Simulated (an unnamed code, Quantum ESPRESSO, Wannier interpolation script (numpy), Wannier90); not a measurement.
# 1T MoClI monolayer: Hall conductivities by two programs, part 2 of 2

Aim: run one cell of 1T MoClI monolayer through two programs and see how far the Hall conductivities agree.

unnamed code, and Quantum ESPRESSO with Wannier90; PBE with U = 1 eV on Mo, plane waves, spinors with spin–orbit coupling; Wannier interpolation.

So far. Step 7 (Interpolation on dense meshes): On the meshes from coarse to fine the spin Hall component z:xy at 300 K reads -0.176, -0.179 and -0.180 (hbar/e) e²/h. The last step changes it by under 1 %, so at the Fermi energy the sum has settled for this model. Step 8 (The state with spin–orbit coupling, Quantum ESPRESSO): The run ends ferromagnetic, in the typed pattern.

## (11) Wannier90

The subspace is chosen for smoothness across the zone with the frozen states kept; with no localisation steps the functions are the projections of the trial orbitals on that subspace.

The input, w.win:

```
num_wann = 28
num_bands = 94
exclude_bands = 1-8
dis_win_max = 18.09
dis_froz_max = 3.42
dis_num_iter = 40
dis_conv_tol = 1e-7
dis_mix_ratio = 0.8
num_iter = 0
conv_tol = 1e-6
conv_window = 4
num_print_cycles = 50
guiding_centres = true
spinors = true
spn_formatted = true
write_u_matrices = true
begin projections
f=0.000000,0.000000,0.506897:s;d
f=0.333333,0.666667,0.590645:s;p
f=0.666667,0.333333,0.402457:s;p
end projections
begin unit_cell_cart
ang
 3.81669847 0.00000000 -0.00000000
 -1.90834924 3.30535784 -0.00000000
 -0.00000000 -0.00000000 16.13000000
end unit_cell_cart
begin atoms_frac
Mo 0.00000000 0.00000000 0.50689743
Cl 0.33333333 0.66666667 0.59064548
I 0.66666667 0.33333333 0.40245709
end atoms_frac
mp_grid = 4 4 1
begin kpoints
 0.0000000000 0.0000000000 0.0000000000
 0.0000000000 0.2500000000 0.0000000000
 0.0000000000 0.5000000000 0.0000000000
 ... (the rest of the uniform mesh)
end kpoints
```

Command:

```bash
$ OMP_NUM_THREADS=1 mpirun -n 4 wannier90.x w > wannier90.out
```

Wannier90's subspace iteration was stopped at its cap, which is common practice; the check of the interpolation is the first test of the model.

Read from the output:

| Quantity | Value |
| --- | --- |
| gauge-invariant spread | 33.99 Å² |
| diagonal spread | 0.09600 Å² |
| off-diagonal spread | 10.99 Å² |
| total spread | 45.08 Å² |

Interpolated by postw90 (geninterp) along a path through the zone, the model misses the run's bands near the Fermi energy by 20 meV r.m.s. (75 meV at most).

## (12) Berry-phase sums

The same sums are made on Wannier90's model.

A script takes Wannier90's subspace and gauge as they are, with no iterations of its own, and reads the exact spin matrices. Pairs of states closer than 0.02 eV are damped in the spin and orbital sums (the key broadening serves the optics alone). Meshes are rounded to multiples of the Wannier mesh, and the results are averaged over the point group, which imposes its zeros and equalities. The cell holds 16.1 Å along the normal, vacuum included. Logs give S/cm of that cell; tables and results give the sheet's conductance, and components with a current or field along the normal have no meaning. The axis is that of the majority spin, which the programs print as a positive magnetization.

The input, berry.in:

```
seed = w
model = wannier90
reduce_mesh = true
fermi_energy = 1.23928
temperature = 300
threads = 4
electrons = 20
moments = 0.000 0.000 1.514  0.000 -0.000 0.023  0.000 -0.000 -0.001
meshes = 48 48 1  104 104 1  160 160 1
outer_window = -16.23 18.09
frozen_window = -16.23 3.42
broadening = 0.1
plane = -0.5 -0.5 -0.0  1 0 0  0 1 0
plane_points = 61
node_window = 0.2
node_mesh = 14
```

Command:

```bash
$ python berry.py berry.in
```

Run time: 7.1 s. Hardware: 4 threads; peak memory 0.14 GiB.

The model follows the run's bands within 1.5 eV of the Fermi energy to 20 meV r.m.s. and 75 meV at worst, inside the 50 and 400 meV that were set as limits.

On the meshes from coarse to fine the Hall conductance at 300 K reads -0.303, -0.305 and -0.304 e²/h. The last step changes it by under 1 %, so at the Fermi energy the sum has settled for this model.

On the meshes from coarse to fine the spin Hall component z:xy at 300 K reads -0.154, -0.155 and -0.154 (hbar/e) e²/h. The last step changes it by under 1 %, so at the Fermi energy the sum has settled for this model.

## (13) The two chains compared

Potentials: norm-conserving in the unnamed code, norm-conserving in Quantum ESPRESSO (PseudoDojo in both, but not the same files for I). Cutoffs 870 and 925.2 eV, self-consistent meshes 6×6×1 and 6×6×1, smearing 0.05 and 0.05 eV. U acts on each program's own orbitals.

```csv
quantity,unnamed code,Quantum ESPRESSO
"Hall conductivity, xy (e²/h)",-0.378,-0.304
"Nernst conductivity, xy (nA/K)",-0.346,-0.339
spin Hall conductivity ((hbar/e) e²/h),-0.18,-0.154
"miss along the path near the Fermi energy, r.m.s. (eV)",0.01953,0.0201
```

The runs together. Anomalous Hall conductivity against shift of the Fermi energy, zero at the neutral filling:

```csv
shift of the Fermi energy (eV),unnamed code (e²/h),Quantum ESPRESSO (e²/h)
-1.50,0.182,0.211
-1.35,0.576,0.494
-1.20,0.132,0.259
-1.05,0.153,0.138
-0.95,0.007,0.005
-0.80,-0.003,-0.002
-0.65,-0.008,-0.008
-0.50,-0.019,-0.019
-0.35,-0.279,-0.203
-0.20,-0.133,-0.178
-0.05,-0.445,-0.393
0.00,-0.378,-0.304
0.05,-0.324,-0.269
0.20,-0.344,-0.353
0.35,-0.505,-0.558
0.50,-0.505,-0.649
0.65,-1.10,-1.03
0.80,-0.036,0.098
0.95,0.006,-1.15
1.05,-0.741,-1.83
1.20,0.013,-0.308
1.35,-0.132,0.04
1.50,0.372,0.517
```

## (14) Size in conductance quanta

The log gives -73.0 S/cm for a cell 16.13 Å high. A sheet's conductance is that value times the height: -73.0 S/cm × 16.13×10⁻⁸ cm = -1.178×10⁻⁵ S. One quantum is e²/h = 3.874×10⁻⁵ S, so the sheet carries -0.304 e²/h, whatever the vacuum.

## (15) Summary of results

* Hall conductivity, xy, the unnamed code: -0.378 e²/h
* Hall conductivity, xy, Quantum ESPRESSO: -0.304 e²/h
* spin Hall conductivity, the unnamed code: -0.18 (hbar/e) e²/h
* spin Hall conductivity, Quantum ESPRESSO: -0.154 (hbar/e) e²/h
* direct gap above the lowest 28 bands: open
* Chern numbers of the planes: 1

What this shows: The Hall conductivities, -0.378 and -0.304, differ by 20 % of the larger, more than the last mesh step of either sum. The cause can lie in the models or in the self-consistent states themselves; these runs don't tell which. A finite Chern number means a quantised Hall conductance where the Fermi energy lies in the gap. But these bands overlap the next ones in energy by 0.87 eV, so the system conducts: the index belongs to the lowest 28 bands, and no quantised response follows. A mesh can miss a narrow touching and give a false number, so a finite value wants a check on a finer mesh. Semilocal functionals can invert narrow gaps falsely. The spin Hall conductivities, -0.18 and -0.154, differ by 14 % of the larger. A shift of the Fermi energy by ±0.1 eV moves the largest component of the unnamed-code model between -0.445 and -0.306 e²/h. Over the scan the two curves (xy) lie furthest apart at a shift of 0.90 eV (0.846 against -0.884), which is 95 % of the larger curve's peak. Both models are summed by one script on like meshes, so this tests the states and the Wannier functions, not the sum. The spin operators differ too: projected for the unnamed code, exact for Quantum ESPRESSO. The self-consistent runs give net moments of 2.00 and 2.00 μB a cell. In the results only the spin Hall component with the spin along the moments is given; where spin–orbit splittings are small, it also hangs on the damping of close pairs (0.02 eV here). Only the intrinsic part is computed; wherever there are carriers, scattering adds side-jump and skew parts of either sign. The typed magnetic state was kept; it was not shown to be the lowest, and a real sample may order otherwise.

[Logs and program files are shortened in this print: banners, set-up blocks, solver, clock and traceback lines can be left out without a mark of their own.]

[Logs are printed without paths, hosts, clocks, repeated set-up lines and the standing remarks that a program may print on its own settings, such as how far it seeks lower states.]

[Hosts, paths, dates, database ids (printed as entryN), source tags and the programs' standing remarks are cut or masked in the printed files.]

[Where a cell is said to come from a database of computed structures, the database is the Materials Project.]

[Lattice constants of own cells that a recipe calls measured were typed without a cited source.]

[This study's Quantum ESPRESSO runs used version 7.5.]
